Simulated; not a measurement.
# Simulated STM of 1T-PbO2, 2 layers, AB, part 2 of 2

Wanted: filled- and empty-state images of 1T-PbO2, 2 layers, AB.

Plane-wave DFT, r2SCAN-D4, built-in PAW (the session's first sound run).

So far. Step 2 (Relaxation): The lattice constant a goes from 2.874 to 3.393 Å.

### 3. Band densities for the images (continued)

Band density in the ca plane at fractional y = 0.000, with atoms of Pb and O within 0.2 Å of it.

Ten steps, logarithmic in the rise over the least value, from '0' (0.0 Å⁻³) to '9' (2.0 Å⁻³), each cell a mean:
```
00000000000000000000002441001369985200000000
00000000000000000000001221001245653100100000
00000000000000000011111001111122221011110000
00000000000000000012221012221100000012221000
00000000000000000012332112322100000122321000
00000000000000000012221001221111110012221000
00000000000000000001110110111134432001110000
00000000000000000000002331001357874200000000
00000000000000000000003441001479996300000000
```
Columns run along c (16.0 Å, from fractional 0.04 to 0.74 of the cell), rows up along a (3.4 Å). Atoms in or near the plane, at fractional coordinates: Pb at (0.41, 0.00), O at (0.54, 0.00).

Band density in the ca plane at fractional y = 0.000, with atoms of Pb and O within 0.2 Å of it.

Ten steps, logarithmic in the rise over the least value, from '0' (0.0 Å⁻³) to '9' (2.7 Å⁻³), each cell a mean:
```
00000000000000000000002442001369985200000000
00000000000000000001111221111246653101100000
00000000000000000011221011221123321112211000
00000000000000000012332112321111100123321000
00000000000000000012332112332100000123321000
00000000000000000012221112221112211122221000
00000000000000000001111111111134442111110000
00000000000000000000112331001357874200000000
00000000000000000000003442001479995300000000
```
Columns run along c (16.0 Å, from fractional 0.04 to 0.74 of the cell), rows up along a (3.4 Å). Atoms in or near the plane, at fractional coordinates: Pb at (0.41, 0.00), O at (0.54, 0.00).

Over the biases and setpoints the corrugation runs from 0.030 to 0.59 Å.

### 4. Varying the input

A run with a changed input: it repeats the earlier run that gave the images with kpoints.mp_grid.grid from [24, 24, 1] to [6, 6, 1]; its output block differs too.

input.yaml reads:

```yaml
crystal:
  lattice:
    - [3.3929622657, 0.0, 0.0]
    - [-1.6964811329, 2.9383915162, 0.0]
    - [0.0, 0.0, 23.1279677535]
  atoms:
    - { symbol: O, position: [0.6666666667, 0.3333333333, 0.3675204017] }
    - { symbol: Pb, position: [0.0, 0.0, 0.4119847352] }
    - { symbol: O, position: [0.3333333333, 0.6666666667, 0.4554148733] }
    - { symbol: O, position: [0.0, 0.0, 0.5445851267] }
    - { symbol: Pb, position: [0.3333333333, 0.6666666667, 0.5880152648] }
    - { symbol: O, position: [0.6666666667, 0.3333333333, 0.6324795983] }
kpoints:
  mp_grid: { grid: [6, 6, 1] }
hamiltonian:
  xc: r2scan
  dispersion: d4
scf:
  occupations: { method: fermi_dirac, width: 0.05 }
  convergence: { dr2_threshold: 1.0e-09 }
  n_extra_bands: 13
efield:
  axis: 3
  dipole_correction: true
  ramp_position: 0.97
  ramp_width: 0.06
output:
  band_densities: [{ e_range: [-1.5, 0] }, { e_range: [0, 1.5] }]
  write_potential: true
  write_density: true
  volumetric_format: npy
```

Launch:

```console
> dft run input.yaml --threads 2 --pin off --max-ram 3072MiB --backend cpu --events-out ev --progress --plain --runs-dir out
```

Wall time 26 s (2 threads of Arm Neoverse N1, shared host); peak memory 0.74 GiB; 50 s of CPU time.

| quantity | this run | earlier run | difference |
| --- | --- | --- | --- |
| decay constant at -1.5 V (Å⁻¹) | 1.655 | 1.653 | 0.0020 |
| corrugation at -1.5 V, setpoint from 2.5 Å (Å) | 0.5306 | 0.5284 | 0.0022 |
| decay constant at +1.5 V (Å⁻¹) | 1.362 | 1.330 | 0.032 |
| corrugation at +1.5 V, setpoint from 2.5 Å (Å) | 0.1400 | 0.1672 | -0.027 |

What moves beyond 0.01 in its unit (for the dipole 0.5 % and 5e-5 e·Å, for corrugations under 0.1 Å a tenth of their size): decay constant at +1.5 V (+0.0321 Å⁻¹) and corrugation at +1.5 V, setpoint from 2.5 Å (-0.0272 Å).

The change shows in the results, which are not taken further.

### 5. The same run with other settings

Another changed input: it repeats the earlier run that gave the images with efield.dipole_correction from true to false and efield.amplitude to 0.05; its output block differs too.

Changes to input.yaml since step 4:

```diff
@@ -13,3 +13,3 @@
 kpoints:
-  mp_grid: { grid: [6, 6, 1] }
+  mp_grid: { grid: [24, 24, 1] }
 hamiltonian:
@@ -23,5 +23,6 @@
   axis: 3
-  dipole_correction: true
+  dipole_correction: false
   ramp_position: 0.97
   ramp_width: 0.06
+  amplitude: 0.05
 output:
```

Wall time 3 min (2 threads); peak memory 1.3 GiB.

| quantity | this run | earlier run | difference |
| --- | --- | --- | --- |
| dipole along the normal (e·Å) | 0.02390 | 1.70e-5 | 0.024 |
| decay constant at -1.5 V (Å⁻¹) | 1.674 | 1.653 | 0.021 |
| corrugation at -1.5 V, setpoint from 2.5 Å (Å) | 0.5255 | 0.5284 | -0.0029 |
| decay constant at +1.5 V (Å⁻¹) | 1.360 | 1.330 | 0.030 |
| corrugation at +1.5 V, setpoint from 2.5 Å (Å) | 0.1698 | 0.1672 | 0.0026 |

The applied field differs between the two, so the dipoles differ in any case.

With the dipole correction off, the periodic images add a field of their own to the typed one.

Besides the dipole, what moves beyond 0.01 in its unit (for the dipole 0.5 % and 5e-5 e·Å, for corrugations under 0.1 Å a tenth of their size): decay constant at +1.5 V (+0.0296 Å⁻¹) and decay constant at -1.5 V (+0.0214 Å⁻¹).

These numbers are not those of the isolated slab.

### 6. Outcome

* filled states, sample bias -1 V, setpoint the mean density at 2.5 Å: corrugation 0.59 Å, highest over O
* filled states, sample bias -1 V, setpoint the mean density at 4 Å: corrugation 0.26 Å, highest over O
* filled states, sample bias -1.5 V, setpoint the mean density at 2.5 Å: corrugation 0.53 Å, highest over O
* filled states, sample bias -1.5 V, setpoint the mean density at 4 Å: corrugation 0.21 Å, highest over O
* filled states, sample bias -2.5 V, setpoint the mean density at 2.5 Å: corrugation 0.44 Å, highest over O
* filled states, sample bias -2.5 V, setpoint the mean density at 4 Å: corrugation 0.18 Å, highest over O
* empty states, sample bias +1 V, setpoint the mean density at 2.5 Å: corrugation 0.15 Å, highest over O
* empty states, sample bias +1 V, setpoint the mean density at 4 Å: corrugation 0.030 Å, highest over O
* empty states, sample bias +1.5 V, setpoint the mean density at 2.5 Å: corrugation 0.17 Å, highest over O
* empty states, sample bias +1.5 V, setpoint the mean density at 4 Å: corrugation 0.035 Å, highest over O
* empty states, sample bias +2.5 V, setpoint the mean density at 2.5 Å: corrugation 0.20 Å, highest over O
* empty states, sample bias +2.5 V, setpoint the mean density at 4 Å: corrugation 0.050 Å, highest over O

In words: The bright spots lie over O in the filled states and over O in the empty states, with corrugations from 0.030 to 0.59 Å. Between 3 and 5 Å the density falls as exp(−2κz) with κ from 1.28 to 1.67 Å⁻¹, so the current drops by a factor of 13 to 28 per ångström. Biases count from the Fermi level of the run, which lies in the gap, so windows that don't reach a band edge give no image. The Tersoff-Hamann model takes an s-wave tip and leaves out forces between tip and sample. Images nearer than 3 Å are at the edge of what it can describe. Spin-orbit coupling is left out, which matters for the bands of elements this heavy.

[Logs are printed without paths, hosts, clocks, repeated set-up lines and the standing remarks that a program may print on its own settings, such as how far it seeks lower states.]

[Hosts, paths, dates, database ids (printed as entryN), source tags and the programs' standing remarks are cut or masked in the printed files.]
